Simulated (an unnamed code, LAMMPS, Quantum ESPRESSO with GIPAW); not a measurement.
# Si5Al6Li4H2O22: predicting 17O and 1H parameters site by site

The model is a hydrous aluminosilicate glass of 39 atoms, Si5Al6Li4H2O22, relaxed by DFT.

```xyz
39
Lattice="7.6644 -0.1862 -0.1608 -0.1862 7.3688 -0.2974 -0.1608 -0.2974 7.9968" Properties=species:S:1:pos:R:3 pbc="T T T"
Si    6.2659    4.5321    7.7594
Si    5.3560    6.7919    2.8399
Si    0.4384    5.7718    4.0193
Si    6.6996    0.5356    0.4499
Si    2.1375    6.5104    6.5191
Al    4.1091    1.9923    3.8581
Al    1.0760    2.7911    4.9323
Al    1.3107    5.3606    1.3483
Al    4.0097    4.1653    1.5453
Al    6.2145    2.2260    6.0279
Al    3.6529    3.9246    6.3427
Li    1.8578    1.9960    7.5830
Li    1.2399    2.6094    2.1193
Li    4.5588   -0.0234    6.2189
Li    6.4104    3.8464    2.8667
H     2.0009    0.8665    3.6555
H     1.2242    0.4164    0.6864
O     6.1893    0.4339    1.9952
O     1.7021    6.4095    0.0111
O    -0.2835    1.7551    5.1086
O     4.3491    5.7556    2.1425
O     3.4551    5.6246    6.0417
O     0.8936    6.2838    5.4653
O     0.6301    1.2557    0.7553
O     2.3051    3.8999    1.2802
O     5.7726    1.2053    7.4082
O     1.2915    6.4210    2.7892
O     4.7496    0.3905    4.1877
O     6.2075    6.1331    7.4645
O     0.5666    4.1186    3.8410
O     2.8486    0.6427    6.8435
O     4.8282    4.2450   -0.0986
O     4.7277    2.9610    2.5621
O     2.2495    1.8298    3.7279
O     7.2626    4.5310    1.1281
O     2.0663    3.2742    6.2520
O     6.4832    5.8801    3.6416
O     6.8955    3.7643    6.5126
O     4.6492    2.8405    5.3294
```

Atoms are numbered through the whole cell, in this order.

```tsv
atom	surroundings	further	mean bond (Å)	bridge angle (°)
H16	H on an Al-O-Al bridge	next anion at 1.97 Å	0.997	-
H17	H of Si-OH	next anion at 1.57 Å	1.031	-
O18	bridging Si-O-Si	-	1.644	144
O19	bridging Al-O-Si	-	1.698	156
O20	bridging Al-O-Al	-	1.719	112
O21	bridging Al-O-Si	-	1.668	150
O22	bridging Al-O-Si	near 1 Li	1.698	124
O23	bridging Si-O-Si	-	1.623	147
O24	Si-OH	near 2 Li	1.688	-
O25	bridging Al-O-Al	near 2 Li	1.757	115
O26	bridging Al-O-Si	near 1 Li	1.693	137
O27	bridging Al-O-Si	-	1.710	112
O28	bridging Al-O-Si	near 1 Li	1.695	127
O29	bridging Si-O-Si	-	1.630	144
O30	bridging Al-O-Si	near 2 Li	1.730	134
O31	non-bridging Si-O	near 2 Li	1.590	-
O32	O on 3 (AlAlSi)	-	1.801	-
O33	bridging Al-O-Al	near 1 Li	1.732	133
O34	bridging Al-OH-Al	near 1 Li	1.904	121
O35	bridging Al-O-Si	near 1 Li	1.730	116
O36	bridging Al-O-Al	near 1 Li	1.718	133
O37	bridging Si-O-Si	near 1 Li	1.659	146
O38	bridging Al-O-Si	-	1.672	119
O39	O on 3 (AlAlAl)	-	1.797	-
```

Q: Estimate the NMR parameters of these atoms (PBE; GIPAW shieldings, PAW field gradients).

Shifts follow from reference lines fitted to measured solids with this functional and these files. 17O: δ = (263.5 − σ) / 1.182, zero at liquid water, fitted to 7 measured sites in Al2O3, Li2SO4·H2O, MgO, Na2Si2O5 and SiO2, with a scatter of 5.0 ppm (standard error over the points kept). Those crystals were relaxed in atoms and cell by the unnamed code on the PAW set used for this model (soft_1). The σ that goes into the line is σ_iso plus the shape term of a spherical sample, 7.8 ppm here. No line is used for 1H: its fit to 5 measured sites scatters by 1.0 ppm, over our bar.

σ_iso holds no macroscopic shape term. C_Q is for 17O and 2H.

```tsv
atom	σ_iso (ppm)	span (ppm)	δ_iso (ppm)	C_Q (MHz)	η_Q
H16	16.13	26.0	-	0.217	0.07
H17	11.37	34.4	-	0.144	0.12
O18	189.0	79.9	56.5	-6.33	0.12
O19	187.3	65.0	57.9	-4.41	0.68
O20	212.9	36.6	36.2	-2.15	0.52
O21	200.7	68.4	46.6	-4.59	0.23
O22	202.8	50.9	44.8	-4.06	0.54
O23	197.9	81.3	48.9	-6.07	0.17
O24	213.2	53.0	36.0	5.88	0.80
O25	228.1	48.4	23.4	2.30	0.65
O26	211.1	66.3	37.7	-4.77	0.18
O27	192.8	52.2	53.2	3.48	0.85
O28	210.4	61.3	38.4	-3.91	0.83
O29	187.6	71.9	57.7	-5.82	0.20
O30	198.9	69.1	48.1	-4.23	0.43
O31	184.9	53.4	59.9	-2.59	0.24
O32	193.5	44.6	52.6	5.07	0.60
O33	223.3	48.1	27.5	-2.73	0.74
O34	246.0	32.5	8.2	-6.24	0.77
O35	192.4	54.6	53.6	3.55	0.95
O36	202.8	47.2	44.8	-3.34	0.92
O37	201.9	80.3	45.5	-6.07	0.25
O38	180.5	58.4	63.7	-3.43	0.54
O39	209.4	40.5	39.2	3.65	0.20
```

Non-bridging oxygens have smaller couplings than bridging ones (mean P_Q 2.6 against 4.4 MHz), as their bonds to the modifiers are more ionic. Al-O-Si bridges have a mean P_Q of 4.3 MHz and Si-O-Si bridges 6.1 MHz, the drop that parts them in ¹⁷O MQMAS. The shares of structural units belong to this one small cell, cooled at 10 K/ps, and are not those of a real glass. The protons were placed by hand on the quenched network, so some sit on bridging oxygens, where a real glass might have hydrolysed the bridge. In tests on four oxide crystals this set-up gave field gradients 4 to 9 % above those of a second PAW code at oxygen, and 6 % below at Al in corundum. Shieldings of H without the shape term lie 7.8 ppm below those of a spherical sample. Hydrogen's values are less sure: it is a fixed classical nucleus here, and the bulk susceptibility matters on its narrow scale. The k mesh (2×2×2, shifted) is coarse and was not converged for this cell.

Wall times in the study that this comes from, which may hold more runs than are used here (PBE, Li4Al6Si5H2O22, 39 atoms, k-mesh 2×2×2), on shared hosts:

| program | run | cutoff | hardware | wall time |
| --- | --- | --- | --- | --- |
| unnamed code | SCF and fields at the nuclei | 420 eV | 4 threads of Arm Neoverse V1 | 15 s |

Each time is that of one step. Some steps read the files of earlier runs, which need not all be listed here.

[Logs are printed without paths, hosts, clocks, repeated set-up lines and the standing remarks that a program may print on its own settings, such as how far it seeks lower states.]

[Hosts, paths, dates, database ids (printed as entryN), source tags and the programs' standing remarks are cut or masked in the printed files.]

[Where a shifted k mesh is named, it is that of the shielding runs; field gradients and relaxations by the unnamed code can have run on the unshifted mesh.]

[This study's Quantum ESPRESSO runs used a patched development version (8.0dev).]
